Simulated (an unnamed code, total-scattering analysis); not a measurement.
# aqueous MgCl2: S(Q) and G(r) from molecular dynamics

The model: ab initio molecular dynamics with the unnamed code (revPBE-D3(BJ), plane waves, PAW default files, Langevin thermostat, no spin, fixed volume, H with the mass of D). The average runs over 0.65 ps of 96 atoms, so shells between rare elements are rough. Mean temperature 372 K, largest m.s.d. 1.40 Å², energy drift +0 meV an atom (last third less first, no steady trend), Langevin friction 10 ps⁻¹; the first quarter of the run is discarded. Preparation: last frame of a classical run of this cell, a melt at this density, then 0.4 ps at 380 K with a cheaper basis and a friction of 10 ps⁻¹ (mean temperature of the first stage 359 K), too short to forget the start in full. So short a stretch relaxes bonds and nearest shells but still remembers its start. The density is set to 1.220 g/cm³. Composition: 30 H2O, 2 Mg2+ and 4 Cl-; O 31.2, H 62.5, Mg 2.1, Cl 4.2 atom %. Production: 129 frames 0.005 ps apart at 380 K, fixed volume (mean pressure 0.6 GPa).

S(Q) is the Faber–Ziman total, Σ ci cj fi fj (Sij − 1)/⟨f⟩² + 1. Below 4 Å⁻¹ the partials are summed on the cell's own reciprocal vectors (from 0.63 Å⁻¹) and folded with a Gaussian of σ = 0.14 Å⁻¹; above it they are transforms of g(r) out to 6.8 Å, tapered over the last 40 %. The fold lowers sharp peaks, and with so few vectors their positions are good to about 0.1 Å⁻¹. X-rays take neutral-atom form factors, neutrons coherent lengths (O 5.8037, H 6.6681, Mg 5.375, Cl 9.5792 fm). Hydrogen is taken as deuterium. G(r) = 4πrρ₀[g(r) − 1] carries the resolution of a Lorch-windowed transform up to 20 Å⁻¹. The patterns are simulated, not measured. The cell is small: beyond half the box only the part of each shell inside it is counted, and low-Q values rest on few vectors.

Q: What peaks of S(Q) and neighbour shells come out?

Density 1.220 g/cm³, ρ₀ = 0.0965 Å⁻³. Mean square displacements over the run: O 0.94, H 1.36, Mg 0.45, Cl 1.40 Å² (damped by the Langevin friction of 10 ps⁻¹); the sample is a liquid as far as so short a run tells.

Maxima of S(Q), Q in Å⁻¹ (height): X-ray: 2.26 (1.84), 4.49 (1.29), 6.44 (1.21), 8.96 (1.04), 10.45 (1.08), 12.56 (1.05); neutron: 2.25 (1.95), 3.94 (0.90), 8.48 (1.16), 13.74 (1.07), 20.78 (1.05).

| Q (Å⁻¹) | X-ray | neutron |
| --- | --- | --- |
| 0.80 | -0.64 | 0.18 |
| 1.10 | -0.33 | 0.29 |
| 1.40 | -0.36 | 0.46 |
| 1.70 | 0.24 | 1.04 |
| 2.00 | 1.18 | 1.62 |
| 2.30 | 1.83 | 1.93 |
| 2.60 | 1.44 | 1.14 |
| 2.90 | 1.33 | 0.98 |
| 3.20 | 0.93 | 0.78 |
| 3.50 | 0.69 | 0.79 |
| 3.80 | 0.74 | 0.89 |
| 4.10 | 1.01 | 0.90 |
| 4.40 | 1.27 | 0.86 |
| 4.70 | 1.20 | 0.81 |
| 5.00 | 0.89 | 0.78 |
| 5.30 | 0.67 | 0.81 |
| 5.60 | 0.71 | 0.87 |
| 5.90 | 0.93 | 0.93 |
| 6.20 | 1.15 | 0.98 |
| 6.50 | 1.21 | 1.02 |
| 6.80 | 1.11 | 1.04 |
| 7.10 | 1.00 | 1.06 |
| 7.40 | 0.97 | 1.07 |
| 7.70 | 0.97 | 1.09 |
| 8.00 | 0.95 | 1.12 |
| 8.30 | 0.96 | 1.15 |
| 8.60 | 1.01 | 1.15 |
| 8.90 | 1.04 | 1.12 |
| 9.20 | 1.03 | 1.08 |
| 9.50 | 0.98 | 1.04 |
| 9.80 | 0.97 | 1.00 |

Maxima of G(r), r in Å (Å⁻²): X-ray: 2.10 (-0.22), 3.12 (3.08), 4.34 (0.70); neutron: 0.98 (3.06), 1.55 (-0.27), 3.30 (1.03).

| pair | first peak (Å) | g there | first minimum (Å) | g there | neighbours | kind | X-ray weight (f = Z) | neutron weight |
| --- | --- | --- | --- | --- | --- | --- | --- | --- |
| O–H | 0.98 | 29.1 | 1.26 | 0.00 | 2.0 H per O, 1.0 O per H | within molecules | 0.19 | 0.36 |
| H–H | 1.55 | 3.3 | 1.84 | 0.11 | 1.0 | within molecules | 0.02 | 0.41 |
| O–Mg | 2.10 | 13.2 | 2.68 | 0.00 | 0.3 Mg per O, 5.0 O per Mg | between molecules | 0.07 | 0.01 |
| H–Cl | 2.16 | 2.7 | 2.66 | 0.53 | 0.3 Cl per H, 4.2 H per Cl | between molecules | 0.05 | 0.08 |
| Mg–Cl | 2.53 | 8.6 | 3.24 | 0.00 | 1.0 Cl per Mg, 0.5 Mg per Cl | between molecules | 0.02 | 0.00 |
| O–O | 2.98 | 2.1 | 3.90 | 0.94 | 7.1 | between molecules | 0.37 | 0.08 |
| O–Cl | 3.10 | 4.1 | 4.04 | 0.67 | 1.2 Cl per O, 8.8 O per Cl | between molecules | 0.21 | 0.03 |

Distances within molecules give the sharpest pair functions, and with hydrogen they rule the neutron S(Q) at high Q: O–H 0.98 Å and H–H 1.55 Å (first peaks only). Between molecules or ions, shells with a clear end include O–Mg at 2.10 Å (0.3 Mg per O, 5.0 O per Mg) and Mg–Cl at 2.53 Å (1.0 Cl per Mg, 0.5 Mg per Cl). Mg holds 5.0 O and 1.0 Cl in its first shell, 6.0 in all; contact pairs exchange slowly and may come from the start. On the last frame 90 % of the H on O, N or F point at an acceptor of another molecule or at an anion within hydrogen-bond range (2.35 Å to O, N, F; 2.85 Å to Cl, Br, I).

Wall times in the study that this comes from, which may hold more runs than are used here (unnamed code, revPBE-D3(BJ), MgH30Cl2O15, 96 atoms, k-mesh 1×1×1), all on 4 threads of Arm Neoverse V1, shared host:

| run | cutoff | wall time |
| --- | --- | --- |
| dynamics of 350 steps | 320 eV | 15 min |
| dynamics of 855 steps | 420 eV | 57 min |
